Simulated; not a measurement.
**1T-TaSe2 monolayer in a perpendicular field**

Aim: how the 1T-TaSe2 monolayer screens a field along its normal, and what the field does to its bands. A positive field points along +c.

Main program and level: unnamed code; plane-wave DFT, PBE-D3(BJ), built-in PAW.

### 1. Starting point

The cell holds 3 atoms: 2 Se and 1 Ta. Its edges and angles: a = 3.470 Å, b = 3.470 Å, c = 38.568 Å, α = 90.0°, β = 90.0°, γ = 120.0°. Vacuum lies along c.

Structure file:

```cif
data_structure
_symmetry_space_group_name_H-M 'P 1'
_symmetry_Int_Tables_number 1
_cell_length_a 3.4700
_cell_length_b 3.4700
_cell_length_c 38.5677
_cell_angle_alpha 90.000
_cell_angle_beta 90.000
_cell_angle_gamma 120.000
_cell_volume 402.17
loop_
_atom_site_label
_atom_site_type_symbol
_atom_site_fract_x
_atom_site_fract_y
_atom_site_fract_z
_atom_site_occupancy
Se1 Se 0.66667 0.33333 0.45115 1
Ta2 Ta 0.00000 0.00000 0.50000 1
Se3 Se 0.33333 0.66667 0.54885 1
```

### 2. Relaxing the slab

The starting cell is a guess, so the in-plane lattice and the atoms are relaxed first, with the slab cut off from its images along the normal.

The input, input.yaml:

```yaml
crystal:
  lattice:
    - [3.47, 0.0, 0.0]
    - [-1.735, 3.0051081511, 0.0]
    - [0.0, 0.0, 38.5676871793]
  atoms:
    - { symbol: Se, position: [0.6666666667, 0.3333333333, 0.4511548727] }
    - { symbol: Ta, position: [0.0, 0.0, 0.5], spin: 1.0 }
    - { symbol: Se, position: [0.3333333333, 0.6666666667, 0.5488451273] }
  periodic: [true, true, false]
magnetization:
  spin_polarized: true
kpoints:
  mp_grid: { grid: [12, 12, 1] }
hamiltonian:
  xc: pbe
  dispersion: d3bj
scf:
  occupations: { method: fermi_dirac, width: 0.05 }
  convergence: { dr2_threshold: 1.0e-09 }
relax:
  f_tol: 0.004
  max_steps: 90
  cell: {}
output:
  write_potential: true
  write_density: true
  volumetric_format: npy
```

Run with:

```bash
dft run input.yaml --threads 2 --pin off --max-ram 3072MiB --backend cpu --events-out ev --progress --plain --runs-dir out
```

Numbers of over 12 decimals in the logs are rounded to 6 here.

Output:

```text
Warning: relax.cell: scf.convergence.dr2_threshold = 1e-9 eV is looser than the 1.58270245258e-10 eV advised for a relaxation that steers and ends on the stress (1e-10 eV for each atom of the cell: 3, times the square of relax.cell.stress_2d_tol = 0.05 N/m over 13.8 Å (the atoms' height at the walk's start and 5 Å past either face), 3.632e-2 GPa, over a crystal's default 0.05). What an SCF threshold leaves in a stress goes as its square root, and in the free energy as the threshold itself, and one threshold admits the most on a small cell: [figures from the program's tests cut] Set scf.convergence.dr2_threshold to 1.58270245258e-10 eV or tighter. [rest of the remark cut]
Engine: dft, aarch64-unknown-linux-gnu
Pseudopotentials: kind: paw
Pseudopotential: Se, paw, valence charge 16, recommended cutoff 420 eV (normal), Se.paw
Pseudopotential: Ta, paw, valence charge 13, recommended cutoff 420 eV (normal), Ta.paw
Functional definition: PBE
  parameter kappa = 0.804
  parameter beta = 0.066725
  exchange = pbe_x(kappa = kappa, mu = beta*pi^2/3)
  correlation = pbe_c(beta = beta)
Crystal: 3 atoms, lattice volume = 402.173 Å³
Basis set: ecut = 420 eV, 7803 PW (Γ), exchange–correlation on 48×48×540 points (8 copies of the dense FFT grid, shifted against one another)
Bands: 28, of which v1, the nominal top of the filled ones, is band 23 counted from 1 (22 counted from 0)
Symmetry: 12 space group operations
Space group: P-3m1 (ITA 164), of the structure as read, at distance tolerance 7.4e-5 Å
Magnetic group: BNS 164.85 (UNI 1315), of the structure as read, at distance tolerance 7.4e-5 Å
k-points: 19 of 144
Non-local potential: Se, projectors of the file, l = 0: 2, l = 1: 2, l = 2: 3, l = 3: 1
Non-local potential: Ta, projectors of the file, l = 0: 3, l = 1: 2, l = 2: 2, l = 3: 1
PAW form: soft (Blöchl's): semilocal exchange-correlation on the pseudo side does not see the compensation charge
PAW one-centre angular grid: Se, 590 points (default); XC on 64 Gauss nodes
PAW one-centre angular grid: Ta, 590 points (default); XC on 64 Gauss nodes
Initial density: superposition of atomic densities (neutral atoms: chi_scale 0, normalization atom)
Starting moments: Σ|m| = 1 μB on 1 of 3 sites
Initial wavefunctions: pseudopotential atomic-orbital guess
Functional: x = pbe(κ = 0.804, μ = 0.219515), c = pbe(β = 0.066725)
iter 1 solved again at ethr=2.89e-3 eV; its pass at ethr=3.10e-3 eV (dr2=1.30e0 eV) is discarded
SCF iter   1: F=—  HF=-20873.403837 eV  |F-HF|=—  |Δ(HF+E_count)|=         —  Δρ=8.99e-3 (↑8.99e-3 ↓6.67e-3)  dr2=1.29e0  dr2_m=3.64e-2  M=0.471 μB ∫|m|=0.672 μB  β_m=0.30  ethr=2.89e-3  ⟨swp⟩=1.8  Hψ=8316  notcnv=0
Mixer restart at iter 1: flushing history
preconditioner: auto → LDOS  [metal: Δε(μ)=0.097 eV  Ē_g=8.305 eV  σ=0.050 eV  W_gap=0.45  n_scr=22 (ndim 8)  ℏωp=7.6 eV  f_vac=0.797  D(μ)=1.34/eV (n_scr^D=8)]
spin=Collinear: LDOS preconditioning applied to the charge; magnetization (m = ρ↑ − ρ↓) channel mixes plain (no charge-response kernel on spin).
SCF iter   2: F=—  HF=-20873.177051 eV  |F-HF|=—  |Δ(HF+E_count)|=   2.27e-1  Δρ=6.20e-3 (↑6.20e-3 ↓4.39e-3)  dr2=4.98e-1  dr2_m=2.09e-2  M=0.443 μB ∫|m|=0.620 μB  β_m=0.52  ethr=2.88e-3  ⟨swp⟩=2.8  Hψ=1591  notcnv=0
SCF iter   3: F=—  HF=-20873.101027 eV  |F-HF|=—  |Δ(HF+E_count)|=   7.60e-2  Δρ=1.72e-3 (↑1.72e-3 ↓1.42e-3)  dr2=1.63e-2  dr2_m=4.21e-3  M=0.347 μB ∫|m|=0.473 μB  β_m=0.58  ethr=1.11e-3  ⟨swp⟩=3.7  Hψ=2076  notcnv=0  defer=5
SCF iter   4: F=—  HF=-20873.130223 eV  |F-HF|=—  |Δ(HF+E_count)|=         —  Δρ=1.55e-3 (↑1.55e-3 ↓1.52e-3)  dr2=8.52e-4  dr2_m=8.29e-3  M=0.181 μB ∫|m|=0.256 μB  β_m=0.58  ethr=3.62e-5  ⟨swp⟩=3.0  Hψ=2141  notcnv=0  defer=12
SCF iter   5: F=—  HF=-20873.132200 eV  |F-HF|=—  |Δ(HF+E_count)|=   1.98e-3  Δρ=9.67e-4 (↑9.14e-4 ↓9.67e-4)  dr2=2.14e-4  dr2_m=3.20e-3  M=0.140 μB ∫|m|=0.191 μB  β_m=0.79  ethr=1.89e-6  ⟨swp⟩=3.3  Hψ=2267  notcnv=0  defer=12
SCF iter   6: F=—  HF=-20873.134643 eV  |F-HF|=—  |Δ(HF+E_count)|=   2.44e-3  Δρ=2.63e-4 (↑2.44e-4 ↓2.63e-4)  dr2=1.65e-5  dr2_m=2.34e-4  M=0.056 μB ∫|m|=0.069 μB  β_m=0.87  ethr=4.76e-7  ⟨swp⟩=4.0  Hψ=2678  notcnv=0  defer=12
SCF iter   7: F=—  HF=-20873.134973 eV  |F-HF|=—  |Δ(HF+E_count)|=   3.30e-4  Δρ=1.01e-4 (↑1.01e-4 ↓8.67e-5)  dr2=5.64e-6  dr2_m=3.17e-5  M=0.022 μB ∫|m|=0.025 μB  β_m=0.94  ethr=3.67e-8  ⟨swp⟩=4.7  Hψ=2800  notcnv=0  defer=12
SCF iter   8: F=—  HF=-20873.135031 eV  |F-HF|=—  |Δ(HF+E_count)|=   5.80e-5  Δρ=2.14e-5 (↑1.79e-5 ↓2.14e-5)  dr2=5.13e-6  dr2_m=1.06e-6  M=0.001 μB ∫|m|=0.002 μB  β_m=0.92  ethr=1.25e-8  ⟨swp⟩=4.1  Hψ=2656  notcnv=0  defer=12
SCF iter   9: F=—  HF=-20873.135032 eV  |F-HF|=—  |Δ(HF+E_count)|=   5.27e-7  Δρ=1.58e-5 (↑1.58e-5 ↓6.59e-6)  dr2=1.41e-6  dr2_m=4.07e-7  M=-0.002 μB ∫|m|=0.003 μB  β_m=0.85  ethr=1.14e-8  ⟨swp⟩=3.0  Hψ=2228  notcnv=0  defer=12
SCF iter  10: F=—  HF=-20873.135032 eV  |F-HF|=—  |Δ(HF+E_count)|=   4.64e-7  Δρ=2.28e-6 (↑2.28e-6 ↓1.62e-6)  dr2=1.39e-8  dr2_m=1.24e-8  M=-0.000 μB ∫|m|=0.000 μB  β_m=0.92  ethr=3.12e-9  ⟨swp⟩=3.3  Hψ=2027  notcnv=0  defer=12
SCF iter  11: F=—  HF=-20873.135032 eV  |F-HF|=—  |Δ(HF+E_count)|=   6.86e-8  Δρ=5.15e-7 (↑5.15e-7 ↓3.12e-7)  dr2=1.24e-9  dr2_m=4.63e-10  M=0.000 μB ∫|m|=0.000 μB  β_m=0.92  ethr=3.10e-11  ⟨swp⟩=3.8  Hψ=2486  notcnv=0  defer=12
SCF iter  12: F=—  HF=-20873.135032 eV  |F-HF|=—  |Δ(HF+E_count)|=   1.84e-9  Δρ=1.20e-7 (↑1.20e-7 ↓1.20e-7)  dr2=4.73e-11  dr2_m=4.45e-11  M=0.000 μB ∫|m|=0.000 μB  β_m=0.96  ethr=2.75e-12  ⟨swp⟩=3.2  Hψ=1896  notcnv=0  defer=12
SCF iter  13: F=-20873.135032 eV  HF=-20873.135032 eV  |F-HF|=1.93e-10  |Δ(HF+E_count)|=   1.64e-9  Δρ=1.46e-8 (↑1.20e-8 ↓1.46e-8)  dr2=3.51e-12  dr2_m=3.03e-13  M=0.000 μB ∫|m|=0.000 μB  ethr=1.00e-12  ⟨swp⟩=8.2  Hψ=6804  notcnv=0
WARN: the starting moments were not kept: the SCF closed with an absolute magnetisation of 3.6e-6 μB, where they sum to 1 μB in size (1 site). That is at most 0.1 of that sum. Measured as dr2_m measures the in/out step, that magnetisation stands 1.7e-12 eV from none, at or under the dr2_threshold of 1.0e-9 eV: it is no larger than a step whose dr2_m would equal this threshold. The system may hold no moment; this SCF  [...]
SCF 1 converged in 13 iterations: F = -20873.135032 eV  dr2 = 3.51e-12
  greatest PAW one-centre occupation: 1.000 electrons in one spin orbital (limit 2), on the Se atom at site 2 (counted from 0), in its partial waves of l = 2
[...]
SCF iter   5: F=—  HF=-20873.726767 eV  |F-HF|=—  |Δ(HF+E_count)|=   2.52e-6  Δρ=3.53e-6 (↑3.50e-6 ↓3.53e-6)  dr2=1.72e-7  dr2_m=1.34e-10  M=-0.000 μB ∫|m|=0.000 μB  β_m=0.77  ethr=3.68e-9  ⟨swp⟩=3.6  Hψ=2373  notcnv=0
SCF iter   6: F=—  HF=-20873.726768 eV  |F-HF|=—  |Δ(HF+E_count)|=   4.98e-7  Δρ=6.99e-7 (↑6.99e-7 ↓6.61e-7)  dr2=6.42e-9  dr2_m=4.55e-11  M=-0.000 μB ∫|m|=0.000 μB  β_m=0.76  ethr=3.81e-10  ⟨swp⟩=3.1  Hψ=1767  notcnv=0
SCF iter   7: F=—  HF=-20873.726768 eV  |F-HF|=—  |Δ(HF+E_count)|=   2.93e-8  Δρ=2.83e-7 (↑2.83e-7 ↓2.47e-7)  dr2=1.66e-9  dr2_m=2.07e-11  M=-0.000 μB ∫|m|=0.000 μB  β_m=0.70  ethr=1.43e-11  ⟨swp⟩=3.8  Hψ=2471  notcnv=0
SCF iter   8: F=-20873.726768 eV  HF=-20873.726768 eV  |F-HF|=4.02e-9  |Δ(HF+E_count)|=   1.34e-8  Δρ=8.98e-8 (↑8.98e-8 ↓8.26e-8)  dr2=4.93e-11  dr2_m=4.56e-12  M=-0.000 μB ∫|m|=0.000 μB  ethr=2.22e-12  ⟨swp⟩=8.5  Hψ=7491  notcnv=0
the starting moments were not kept: the SCF closed with an absolute magnetisation of 1.1e-5 μB, where they sum to 1 μB in size (1 site). That is at most 0.1 of that sum. Measured as dr2_m measures the in/out step, that magnetisation stands 1.5e-11 eV from none, at or under the dr2_threshold of 1.0e-9 eV: it is no larger than a step whose dr2_m would equal this threshold.
SCF 3 converged in 8 iterations: F = -20873.726768 eV  dr2 = 4.93e-11
relax step   3: F+E_penalty+E_count = -20873.72676769 eV  Δ(F+E_penalty+E_count) = -5.411e-3 eV  max|allowed force component| = 8.329e-2 eV/Å  Δτ_max = 0.0276 Å  P = +0.290 N/m  Ω = 398.244 Å³  energy of the carried Pulay correction = +8.691e-5 eV  fix = [c, alpha, beta]  reactions: c +0.000 N/m  (8 SCF iters, accepted)
[...]
relax step   4: F+E_penalty+E_count = -20873.72730380 eV  Δ(F+E_penalty+E_count) = -5.361e-4 eV  max|allowed force component| = 1.811e-3 eV/Å  Δτ_max = 0.0052 Å  P = +0.018 N/m  Ω = 398.747 Å³  energy of the carried Pulay correction = +7.573e-5 eV  fix = [c, alpha, beta]  reactions: c +0.000 N/m  (7 SCF iters, accepted)
Initial wavefunctions: pseudopotential atomic-orbital guess (no wavefunctions were taken with the density)
iter 1 solved again at ethr=2.30e-7 eV; its pass at ethr=3.10e-3 eV (dr2=1.03e-4 eV) is discarded
SCF iter   1: F=—  HF=-20873.727207 eV  |F-HF|=—  |Δ(HF+E_count)|=         —  Δρ=1.99e-6 (↑1.96e-6 ↓1.99e-6)  dr2=7.92e-9  dr2_m=7.87e-11  M=-0.000 μB ∫|m|=0.000 μB  β_m=0.65  ethr=2.30e-7  ⟨swp⟩=7.5  Hψ=11358  notcnv=0
eigensolver tolerance schedule: the retry pair's looser diagonalisation over-reported the residual by 13049.61 of it (diagonalisation noise at 29.80 of the residual, at the tolerance the schedule requests for it); recorded, not acted on — ethr = c·dr2/N_el stays at c = 1.0e-1
preconditioner: auto → LDOS  [metal: Δε(μ)=0.087 eV  Ē_g=8.762 eV  σ=0.050 eV  W_gap=0.39  n_scr=18 (ndim 8)  ℏωp=7.7 eV  f_vac=0.813  D(μ)=1.73/eV (n_scr^D=10)]
spin=Collinear: LDOS preconditioning applied to the charge; magnetization (m = ρ↑ − ρ↓) channel mixes plain (no charge-response kernel on spin).
SCF iter   2: F=—  HF=-20873.727219 eV  |F-HF|=—  |Δ(HF+E_count)|=   1.25e-5  Δρ=7.56e-7 (↑7.43e-7 ↓7.56e-7)  dr2=1.90e-9  dr2_m=3.20e-11  M=-0.000 μB ∫|m|=0.000 μB  β_m=0.50  ethr=1.76e-11  ⟨swp⟩=6.2  Hψ=3774  notcnv=0
SCF iter   3: F=—  HF=-20873.727219 eV  |F-HF|=—  |Δ(HF+E_count)|=   1.48e-9  Δρ=3.76e-7 (↑3.60e-7 ↓3.76e-7)  dr2=3.04e-10  dr2_m=2.28e-11  M=-0.000 μB ∫|m|=0.000 μB  β_m=0.65  ethr=4.22e-12  ⟨swp⟩=2.8  Hψ=2327  notcnv=0
SCF iter   4: F=-20873.727219 eV  HF=-20873.727219 eV  |F-HF|=4.58e-10  |Δ(HF+E_count)|=  8.37e-10  Δρ=5.99e-8 (↑5.99e-8 ↓3.84e-8)  dr2=1.31e-11  dr2_m=3.92e-12  M=-0.000 μB ∫|m|=0.000 μB  ethr=1.00e-12  ⟨swp⟩=14.1  Hψ=8072  notcnv=0
the starting moments were not kept: the SCF closed with an absolute magnetisation of 1.0e-5 μB, where they sum to 1 μB in size (1 site). That is at most 0.1 of that sum. Measured as dr2_m measures the in/out step, that magnetisation stands 1.3e-11 eV from none, at or under the dr2_threshold of 1.0e-9 eV: it is no larger than a step whose dr2_m would equal this threshold.
SCF 5 converged in 4 iterations: F = -20873.727219 eV  dr2 = 1.31e-11
relax step   5: F+E_penalty+E_count = -20873.72721903 eV  Δ(F+E_penalty+E_count) = +8.477e-5 eV  max|allowed force component| = 1.778e-3 eV/Å  Δτ_max = 0.0000 Å  P = +0.021 N/m  Ω = 398.747 Å³  fix = [c, alpha, beta]  reactions: c +0.000 N/m  stress off target by 2.05e-2 N/m on what of the cell is left free  SCF on the basis re-selected at this cell (its energy is not comparable with the rows above)  (4 SCF iters)
basis re-selected at this cell: Δ(F+E_penalty+E_count) = +8.477e-5 eV, ΔP = +0.002 N/m vs the last step (what re-selecting the basis moved, of the pressure what is left beyond the Pulay correction that the steps carried, after the strain that the cell walked since its last selection, with what the two solves' SCF thresholds leave and, on support functions, any second-order correction that the steps lacked; it is no m [...]
SCF converged after 4 iterations
Magnetization: -0.0000 μB (22.5000 up, 22.5000 down)
Absolute magnetization: 0.0000 μB (∫|ρ↑−ρ↓|, with the PAW one-centre terms)
Spin contamination: 0.0000 ħ² per cell (⟨S²⟩ above its minimum at these occupations)
Per-site moments (μB) at R_I (Å): [(5.982088753489887e-7, 1.071818), (-4.958360347935945e-6, 1.071818), (5.982088753870417e-7, 1.071818)]
Free energy (F): -20873.727219 eV
Harris-Foulkes:  -20873.727219 eV  (|F-HF|=4.58e-10)
Internal energy: -20873.713198 eV  (E = F + TS)
E sigma→0 (E₀):  -20873.720209 eV
Entropy (-TS):   -0.014021 eV (-4.674 meV/atom)
Fermi energy:    -4.629797 eV
--- Per-component energies (eV) ---
  E_band       = -1610.825875
  E_kinetic    = 603.306154
  E_local      = -145908.158356  (includes V_loc(G=0)·N_el)
  E_nonlocal   = -1177.311983
  E_hartree    = 72473.641022
  E_xc         = -427.410240
  E_vxc        = -401.072783  (∫ρ·V_xc dr)
  E_paw        = -12219.020740  (= ΣΔE_a)
  E_vpaw       = 325.130127  (= ΣTr[D̂ρ^β])
  E_aug_tail   = -0.001005  (compensation charges beyond the density's cutoff)
  E_ewald      = 65782.181938
  E_disp       = -0.939988  (pairwise vdW)
  E_smearing   = -0.014021  (= −TS)
  E_closure    = 0.000000  (closes the sum)
  Σ components = -20873.727219   (vs F -20873.727219, Δ=0.00e0)
--- Forces (eV/Å), atoms counted from 1 ---
  atom   1  Se    -0.00000000    -0.00000000     0.00177766
  atom   2  Ta     0.00000000     0.00000000     0.00000000
  atom   3  Se     0.00000000     0.00000000    -0.00177766
  max |Σ_I F_I| component: 2.31e-18 eV/Å
--- 2D stress c σ (N/m, compression-positive) ---
        0.020510      -0.000000       0.000000
       -0.000000       0.020510       0.000000
        0.000000       0.000000       0.000000
  P = ½ c Tr σ = 0.0205 N/m
--- Band table (eV; the first three rows and the last of 38) ---
  k-point 0 ↑: bands = [... 19 lower, -7.1658, -4.6473, -4.6473, -4.5599, -4.3979, -4.3979, -0.8149, -0.6501, ... 1 higher]
  k-point 1 ↑: bands = [... 19 lower, -6.8088, -5.6777, -5.2171, -4.5606, -3.9173, -3.8352, -1.1427, -0.6980, ... 1 higher]
  k-point 2 ↑: bands = [... 19 lower, -7.1061, -6.5112, -5.7694, -4.7736, -3.5617, -3.3028, -1.6312, -0.7343, ... 1 higher]
  k-point 18 ↓: bands = [... 19 lower, -8.0087, -8.0066, -8.0066, -3.1703, -3.1703, -3.1508, -0.5836, -0.5836, ... 1 higher]
  the weakly bound empty levels are not read free of the cell's end (no_gap_told)
--- Relaxed structure (4 steps of the walk, 4 accepted, 1 SCFs on fresh bases) ---
  F+E_penalty+E_count = -20873.72721903 eV   max|allowed force component| = 1.778e-3 eV/Å   (the final SCF, on the basis selected at the relaxed cell)
  cell:  # Å, volume = 398.7473 Å³
    - [3.455188, 0.0, 0]
    - [-1.727594, 2.992281, 0]
    - [0, 0, 38.5676871793]
  atoms:
    - { symbol: Se, position: [0.666667, 0.333333, 0.456831] }
    - { symbol: Ta, position: [0, 0, 0.5] }
    - { symbol: Se, position: [0.333333, 0.666667, 0.543169] }
```

Run time: 61 s. Hardware: 2 threads of Arm Neoverse V2, shared host; peak memory 0.82 GiB; 2 min of CPU time.

Step by step:

```
step  energy less that of the first step (eV)  largest force component (eV/Å)  volume (Å³)
   1                                   0.0000                          2.3694       402.17
   2                                  -0.5863                          0.2781       398.01
   3                                  -0.5917                          0.0833       398.24
   4                                  -0.5923                          0.0018       398.75
  5*                                  -0.5922                          0.0018       398.75
```

Relaxation steps marked * repeat the geometry before them on a plane-wave basis chosen anew for their cell, so energy and pressure can jump there.

The run keeps the 12 symmetry operations that it works with, so distortions that break them were not tested.

```
cell as run  before  after  change
      a (Å)   3.470  3.455  -0.4 %
      b (Å)   3.470  3.455  -0.4 %
```

The atoms that moved most (Å, along periodic axes as changes of fractional coordinates times the final cell, across vacuum about the mean position):

```csv
atom,dx,dy,dz,length
Se3,0.000,0.000,-0.219,0.219
Se1,0.000,0.000,0.219,0.219
```

The relaxed structure:

```cif
data_structure
_symmetry_space_group_name_H-M 'P 1'
_symmetry_Int_Tables_number 1
_cell_length_a 3.4552
_cell_length_b 3.4552
_cell_length_c 38.5677
_cell_angle_alpha 90.000
_cell_angle_beta 90.000
_cell_angle_gamma 120.000
_cell_volume 398.75
loop_
_atom_site_label
_atom_site_type_symbol
_atom_site_fract_x
_atom_site_fract_y
_atom_site_fract_z
_atom_site_occupancy
Se1 Se 0.66667 0.33333 0.45683 1
Ta2 Ta 0.00000 0.00000 0.50000 1
Se3 Se 0.33333 0.66667 0.54317 1
```

Numbers from this step:

```yaml
energy_at_zero_smearing: -20873.7202 eV
```

The lattice constant a goes from 3.470 to 3.455 Å.

[end of part 1 of 2]

[Logs are printed without paths, hosts, clocks, repeated set-up lines and the standing remarks that a program may print on its own settings, such as how far it seeks lower states.]

[Hosts, paths, dates, database ids (printed as entryN), source tags and the programs' standing remarks are cut or masked in the printed files.]

[Maps of the electrostatic potential energy from the program leave out the sawtooth potential of an applied field or a dipole correction, so their vacuum need not be flat; planar profiles and work functions include it.]
